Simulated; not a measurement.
# AlCl3 monolayer in a perpendicular field, part 2 of 3

What dipole does a perpendicular field induce in the AlCl3 monolayer, and does the gap follow? A positive field points along +c.

Plane-wave DFT, PBE-D3(BJ), built-in PAW.

So far, gap on the k-mesh (eV): step 2 (relaxing the slab) 5.53.

**3. Atoms held, field 0**

A sawtooth potential applies the field, turning back in the middle of the vacuum. With the dipole correction the typed value is the field outside the slab. The induced dipole is small, so the SCF threshold is tight.

The cell differs from the one that the last finished run ended in (c 36.037 → 20.669 Å).

Contents of input.yaml:

```yaml
crystal:
  lattice:
    - [5.9507208041, 0.0, 0.0]
    - [-2.9753604021, 5.1534753872, 0.0]
    - [0.0, 0.0, 20.6694277412]
  atoms:
    - { symbol: Cl, position: [0.6420625481, 0.0, 0.4354256979] }
    - { symbol: Cl, position: [0.0, 0.6420625481, 0.4354256979] }
    - { symbol: Cl, position: [0.3579374519, 0.3579374519, 0.4354256979] }
    - { symbol: Al, position: [0.3333333333, 0.6666666667, 0.5] }
    - { symbol: Al, position: [0.6666666667, 0.3333333333, 0.5] }
    - { symbol: Cl, position: [0.3579374519, 0.0, 0.5645743021] }
    - { symbol: Cl, position: [0.0, 0.3579374519, 0.5645743021] }
    - { symbol: Cl, position: [0.6420625481, 0.6420625481, 0.5645743021] }
kpoints:
  mp_grid: { grid: [12, 12, 1] }
  band_path:
    path: [[0, 0, 0], [0.5, 0, 0], [0.33333333, 0.33333333, 0], [0, 0, 0]]
    npoints: 16
hamiltonian:
  xc: pbe
  dispersion: d3bj
scf:
  occupations: { method: fermi_dirac, width: 0.02585 }
  convergence: { dr2_threshold: 1.0e-10 }
efield:
  axis: 3
  dipole_correction: true
  ramp_position: 0.97
  ramp_width: 0.06
  amplitude: 0
output:
  dos: { projected: true, e_range: [-6, 5] }
  write_potential: true
  write_density: true
  volumetric_format: npy
  elf: true
```

Started as:

```bash
$ dft run input.yaml --threads 2 --pin off --max-ram 3072MiB --backend cpu --events-out ev --progress --plain --runs-dir out
```

Numbers of over 12 decimals in the logs are rounded to 6 here.

What it wrote:

```text
[...]
Crystal: 8 atoms, lattice volume = 633.867 Å³
Basis set: ecut = 420 eV, 12333 PW (Γ)
Bands: 32, of which v1, the nominal top of the filled ones, is band 24 counted from 1 (23 counted from 0)
Symmetry: 6 space group operations
k-points: 19 of 144 (time reversal used)
[...]
SCF iter   1: F=—  HF=-7565.361989 eV  |F-HF|=—  |Δ(HF+E_count)|=         —  Δρ=6.61e-4  dr2=1.83e-3  ethr=1.77e-3  p=0.000 e·Å  D=1.75e-14 V/Å  ΔV_dip=-0.00 eV  dr2_dipole=1.08e-9  V_vac-E_F(+/−)=5.14/5.14 eV  ⟨swp⟩=11.9  Hψ=4203  notcnv=0  defer=3
efield: sawtooth ramp at fractional position 0.9700 (set: `efield.ramp_position`, or a place that a band, a saddle search or an elastic batch's reference lends), width 0.0600; the density the first Hamiltonian is built on has a dipole p = 0.000 e·Å; the dipole correction subtracts the counter field D = 1.75e-14 V/Å, which shifts the + side's vacuum level by -0.00 eV against the − side's; the planar-averaged density in the ramp window peaks in size at 1.6e-6 e/Å³
[...]
SCF iter   2: F=—  HF=-7565.360975 eV  |F-HF|=—  |Δ(HF+E_count)|=   1.01e-3  Δρ=3.18e-4  dr2=3.38e-4  ethr=3.80e-6  p=-0.000 e·Å  D=-7.49e-6 V/Å  ΔV_dip=0.00 eV  dr2_dipole=1.83e-9  V_vac-E_F(+/−)=5.14/5.14 eV  ⟨swp⟩=3.2  Hψ=1519  notcnv=0  defer=61
[...]
SCF iter   9: F=-7565.361340 eV  HF=-7565.361340 eV  |F-HF|=3.46e-11  |Δ(HF+E_count)|=  3.16e-10  Δρ=7.14e-8  dr2=5.90e-11  ethr=1.00e-12  p=-0.000 e·Å  D=-2.31e-8 V/Å  ΔV_dip=0.00 eV  dr2_dipole=4.07e-14  V_vac-E_F(+/−)=5.14/5.14 eV  ⟨swp⟩=15.7  Hψ=2615  notcnv=0
SCF 1 converged in 9 iterations: F = -7565.361340 eV  dr2 = 5.90e-11
[...]
NSCF: frozen V_eff on 49 k-points
efield: sawtooth ramp at fractional position 0.9700 (kept from the solve that this one continues, or follows in the run), width 0.0600; the density the first Hamiltonian is built on has a dipole p = -0.000 e·Å; the dipole correction subtracts the counter field D = -2.31e-8 V/Å, which shifts the + side's vacuum level by +0.00 eV against the − side's; the planar-averaged density in the ramp window peaks in size at 6.3e-7 e/Å³
WARN: The output density's exchange-correlation potential varies sharply where the density is thin. Do not read a vacuum level from v_tot or v_xc, or from such a field of the output density. On a cell that repeats whose density bears no net charge and no dipole along the vacuum's axis use v_es (v_loc + v_h of the components); under efield.dipole_correction with no amplitude use v_es + v_field, which holds any externa [...]
SCF converged after 9 iterations
Free energy (F): -7565.361340 eV
[...]
Internal energy: -7565.361340 eV  (E = F + TS)
E sigma→0 (E₀):  -7565.361340 eV
Fermi energy:    -2.375639 eV
Dipole field:    D = 0.000000 V/Å  (p = 0.000000 e·Å, saw-weighted, corrected)
Work function:   Φ+ = 5.1354 eV   Φ− = 5.1354 eV
Levels:          The Fermi level and band energies are counted from a zero that moves with the ramp; work functions are not
[...]
--- Band table (eV; the first three rows and the last of 19) ---
  k-point 0: bands = [... 20 lower, -5.2942, -5.2942, -5.1979, -5.1979, 0.4363, 0.5250, 2.0723, 2.4607, ... 4 higher]
  k-point 1: bands = [... 20 lower, -5.3659, -5.3420, -5.2322, -5.1845, 0.4522, 0.5850, 2.1517, 2.4534, ... 4 higher]
  k-point 2: bands = [... 20 lower, -5.6045, -5.3931, -5.2791, -5.1978, 0.4884, 0.7251, 2.3455, 2.4176, ... 4 higher]
  k-point 18: bands = [... 20 lower, -5.7168, -5.4340, -5.2375, -5.2375, 0.5321, 0.5321, 2.4880, 2.4880, ... 4 higher]
```

Wall time 13 s (2 threads of AMD EPYC 9R45, shared host); peak memory 1.1 GiB; 26 s of CPU time.

The column dr2 measures how far the density is from self-consistency, as an energy; F and HF (Harris–Foulkes) agree once it is small.

This step gave:

- dipole along the normal: 4.53e-7 e·Å
- gap along the path: 5.525 eV
- smallest direct gap along the path: 5.525 eV
- ionisation energy, upper face: 7.909 eV
- electron affinity, upper face: 2.384 eV
- gap, the smaller of path and mesh: 5.525 eV

Running mean over a fixed 2.7 Å (it still follows the layers) of the planar mean; the ramp of the sawtooth is left out. Electron's electrostatic potential energy less the Fermi level against z:

```
z (Å)  electron's electrostatic potential energy less the Fermi level (eV)
  3.0                                                                 5.14
  3.5                                                                 5.14
  4.0                                                                 5.14
  4.5                                                                 5.14
  5.0                                                                 5.13
  5.5                                                                 5.13
  6.0                                                                 5.12
  6.5                                                                 5.03
  7.0                                                                 4.57
  7.5                                                                 2.90
  8.0                                                                0.638
  8.5                                                                -1.10
  9.0                                                                -2.42
  9.5                                                                -3.58
 10.0                                                                -4.34
 10.5                                                                -4.44
 11.0                                                                -3.91
 11.5                                                                -2.83
 12.0                                                                -1.57
 12.5                                                              -0.0369
 13.0                                                                 2.13
 13.5                                                                 4.16
 14.0                                                                 4.95
 14.5                                                                 5.10
 15.0                                                                 5.13
 15.5                                                                 5.13
 16.0                                                                 5.14
 16.5                                                                 5.14
 17.0                                                                 5.14
 17.5                                                                 5.14
```

The density of states has structure finer than the step of the table below, so its rows give means over 0.25 eV, whole bins alone (the curve runs from -6 to 4.75 eV). Peaks (eV: height): -5.560: 29.4, -3.930: 34.8, -3.820: 23.5, -3.630: 27.7, -3.550: 44.2, -3.080: 29.3, -2.970: 23.9.

Table of density of states by energy, zero at the Fermi level of the run, which the smearing sets inside the gap; means over each step:

```
energy (eV)  density of states (states/eV a cell)
      -5.75                                  4.88
      -5.50                                  8.23
      -5.25                                  5.14
      -5.00                                  5.08
      -4.75                                  1.81
      -4.50                                  7.09
      -4.25                                  5.23
      -4.00                                  12.0
      -3.75                                  9.73
      -3.50                                  17.9
      -3.25                                  10.7
      -3.00                                  14.5
      -2.75                                  7.20
      -2.50                                     0
      -2.25                                     0
      -2.00                                     0
      -1.75                                     0
      -1.50                                     0
      -1.25                                     0
      -1.00                                     0
      -0.75                                     0
      -0.50                                     0
      -0.25                                     0
       0.00                                     0
       0.25                                     0
       0.50                                     0
       0.75                                     0
       1.00                                     0
       1.25                                     0
       1.50                                     0
       1.75                                     0
       2.00                                     0
       2.25                                     0
       2.50                                     0
       2.75                                  5.60
       3.00                                  4.64
       3.25                                  5.62
       3.50                                0.0264
       3.75                                     0
       4.00                                     0
       4.25                                     0
       4.50                                 0.447
```

Projected DOS per atom over height of the atomic layer and energy from the Fermi level. Layers: Cl3 Al2 Cl3 from below.

Ten even steps from '_' (0.00 states/eV) to '@' (2.30 states/eV), each cell a mean:
```
__..__
______
______
..##..
__..__
______
______
______
______
______
______
______
______
______
______
##__##
%%__%%
@@__@@
==__==
::__::
--..--
==::==
```
Columns: height of the atomic layer (Å) from 9 to 11.7; rows upwards: energy from the Fermi level (eV) from -5.96 to 4.75.

Electronic bands along the path, in eV, zero at the Fermi level of the run, which the smearing sets inside the gap:

```
  point  band 21  band 22  band 23  band 24  band 25  band 26  band 27  band 28
      Γ    -2.92    -2.92    -2.82    -2.82     2.81     2.90     4.45     4.84
halfway    -3.24    -3.00    -2.96    -2.87     2.89     3.23     4.78     4.93
      M    -3.30    -3.21    -3.02    -2.77     2.75     3.37     5.12     5.15
halfway    -3.33    -3.09    -2.98    -2.79     2.80     3.16     4.94     5.02
      K    -3.34    -3.06    -2.86    -2.86     2.91     2.91     4.86     4.86
halfway    -3.19    -3.12    -2.97    -2.82     2.91     3.22     4.69     5.11
      Γ    -2.92    -2.92    -2.82    -2.82     2.81     2.90     4.45     4.84
```

ELF in the ca plane at fractional y = 0.333, with atoms of Cl and Al within 0.2 Å of it. It is the smooth field of the valence electrons, not physical close to the nuclei.

Values, 9 rows by 16 columns, each cell a mean:
```
0.00 0.00 0.00 0.00 0.00 0.00 0.02 0.05 0.14 0.77 0.74 0.71 0.13 0.00 0.00 0.00
0.00 0.00 0.00 0.00 0.00 0.00 0.02 0.10 0.16 0.71 0.71 0.36 0.03 0.00 0.00 0.00
0.00 0.00 0.00 0.00 0.00 0.00 0.01 0.10 0.06 0.16 0.14 0.02 0.00 0.00 0.00 0.00
0.00 0.00 0.00 0.00 0.00 0.01 0.10 0.32 0.24 0.11 0.08 0.01 0.00 0.00 0.00 0.00
0.00 0.00 0.00 0.00 0.00 0.11 0.60 0.82 0.66 0.13 0.07 0.01 0.00 0.00 0.00 0.00
0.00 0.00 0.00 0.00 0.01 0.24 0.82 0.63 0.69 0.06 0.03 0.01 0.00 0.00 0.00 0.00
0.00 0.00 0.00 0.00 0.01 0.18 0.75 0.81 0.65 0.08 0.12 0.03 0.00 0.00 0.00 0.00
0.00 0.00 0.00 0.00 0.00 0.04 0.33 0.59 0.27 0.53 0.74 0.40 0.04 0.00 0.00 0.00
0.00 0.00 0.00 0.00 0.00 0.00 0.01 0.04 0.11 0.77 0.75 0.71 0.13 0.00 0.00 0.00
```
Columns run along c (16.0 Å, from fractional 0.08 to 0.85 of the cell), rows up along a (6.0 Å). Atoms in or near the plane, at fractional coordinates: Cl at (0.44, 0.36), Al at (0.50, 0.67), Cl at (0.56, 0.00).

Electrostatic potential energy in the ca plane at fractional y = 0.333, with atoms of Cl and Al within 0.2 Å of it. With pseudopotentials it is smooth inside the atoms' cores, unlike the true potential.

Ten even steps from '0' (-31 eV) to '9' (3 eV), each cell a mean:
```
99999999999999999999999986100059999999999999
99999999999999999999998887400379999999999999
99999999999999999999987555666799999999999999
99999999999999999999874333578999999999999999
99999999999999999999863464368999999999999999
99999999999999999999863464368999999999999999
99999999999999999999874333478999999999999999
99999999999999999998776545789999999999999999
99999999999999999973015778899999999999999999
99999999999999999950001789999999999999999999
99999999999999999840001799999999999999999999
99999999999999999961003899999999999999999999
99999999999999999986457899999999999999999999
99999999999999999999889999865799999999999999
99999999999999999999999998400279999999999999
99999999999999999999999996100049999999999999
```
Columns run along c (16.0 Å, from fractional 0.08 to 0.85 of the cell; values clipped at the 3rd and 97th percentile), rows up along a (6.0 Å). Atoms in or near the plane, at fractional coordinates: Cl at (0.44, 0.36), Al at (0.50, 0.67), Cl at (0.56, 0.00).

Valence density in the ca plane at fractional y = 0.333, with atoms of Cl and Al within 0.2 Å of it. It is the smooth field of the valence electrons, not physical close to the nuclei.

Ten steps, logarithmic in the rise over the least value, from '0' (0.0 e/Å³) to '9' (1.6 e/Å³), each cell a mean:
```
00000000000000000112233357998985310000000000
00000000000000000123344457999974200000000000
00000000000000000123444456788753100000000000
00000000000000000123445445665431000000000000
00000000000000000123444333444321000000000000
00000000000000000123444333443211000000000000
00000000000000000134555544544321000000000000
00000000000000001356777654444321000000000000
00000000000000002479998754443321000000000000
00000000000000013589999753333211000000000000
00000000000000013689899753222210000000000000
00000000000000012579999743333211000000000000
00000000000000001367887544455432000000000000
00000000000000001235555445788753100000000000
00000000000000000112333347999975200000000000
00000000000000000012222357998985310000000000
```
Columns run along c (16.0 Å, from fractional 0.08 to 0.85 of the cell), rows up along a (6.0 Å). Atoms in or near the plane, at fractional coordinates: Cl at (0.44, 0.36), Al at (0.50, 0.67), Cl at (0.56, 0.00).

The gap is 5.53 eV, with the valence edge 7.91 eV and the conduction edge 2.38 eV under the upper vacuum level.

**4. Atoms held, field 0.1 V/Å**

Changes to input.yaml since step 3:

```diff
@@ -30,5 +30,4 @@
   ramp_width: 0.06
-  amplitude: 0
+  amplitude: 0.1
 output:
-  dos: { projected: true, e_range: [-6, 5] }
   write_potential: true
@@ -36,2 +35 @@
   volumetric_format: npy
-  elf: true
```

What it wrote:

```text
[...]
Crystal: 8 atoms, lattice volume = 633.867 Å³
Basis set: ecut = 420 eV, 12333 PW (Γ)
Bands: 32, of which v1, the nominal top of the filled ones, is band 24 counted from 1 (23 counted from 0)
Symmetry: 6 space group operations
k-points: 19 of 144 (time reversal used)
[...]
k-point 0: bands = [... 20 lower, -5.3017, -5.3017, -5.1909, -5.1909, 0.4358, 0.5216, 2.0341, 2.2454, ... 4 higher]
  k-point 1: bands = [... 20 lower, -5.3714, -5.3459, -5.2280, -5.1799, 0.4517, 0.5817, 2.0918, 2.2928, ... 4 higher]
  k-point 2: bands = [... 20 lower, -5.6050, -5.3959, -5.2785, -5.1942, 0.4879, 0.7223, 2.1926, 2.4430, ... 4 higher]
  k-point 18: bands = [... 20 lower, -5.7181, -5.4338, -5.2362, -5.2362, 0.5315, 0.5315, 2.4842, 2.4842, ... 4 higher]
[key lines of the parts left out:]
SCF converged after 11 iterations
Free energy (F): -7565.364600 eV
Fermi energy:    -2.374959 eV
Dipole field:    D = 0.018608 V/Å  (p = 0.065183 e·Å, saw-weighted, corrected)
```

It took 13 s on 2 threads; peak memory 0.92 GiB; 26 s of CPU time.

The dipole is 0.0652 e·Å, and the gap 5.523 eV.

[end of part 2 of 3]

[Logs are printed without paths, hosts, clocks, repeated set-up lines and the standing remarks that a program may print on its own settings, such as how far it seeks lower states.]

[Hosts, paths, dates, database ids (printed as entryN), source tags and the programs' standing remarks are cut or masked in the printed files.]

[Maps of the electrostatic potential energy from the program leave out the sawtooth potential of an applied field or a dipole correction, so their vacuum need not be flat; planar profiles and work functions include it.]

[The density of states shown here was stored with 400 of the rows of the run's finer table, so its peaks can read low, often by over a quarter, or be missed, and its means over a window can be off by a tenth or more.]
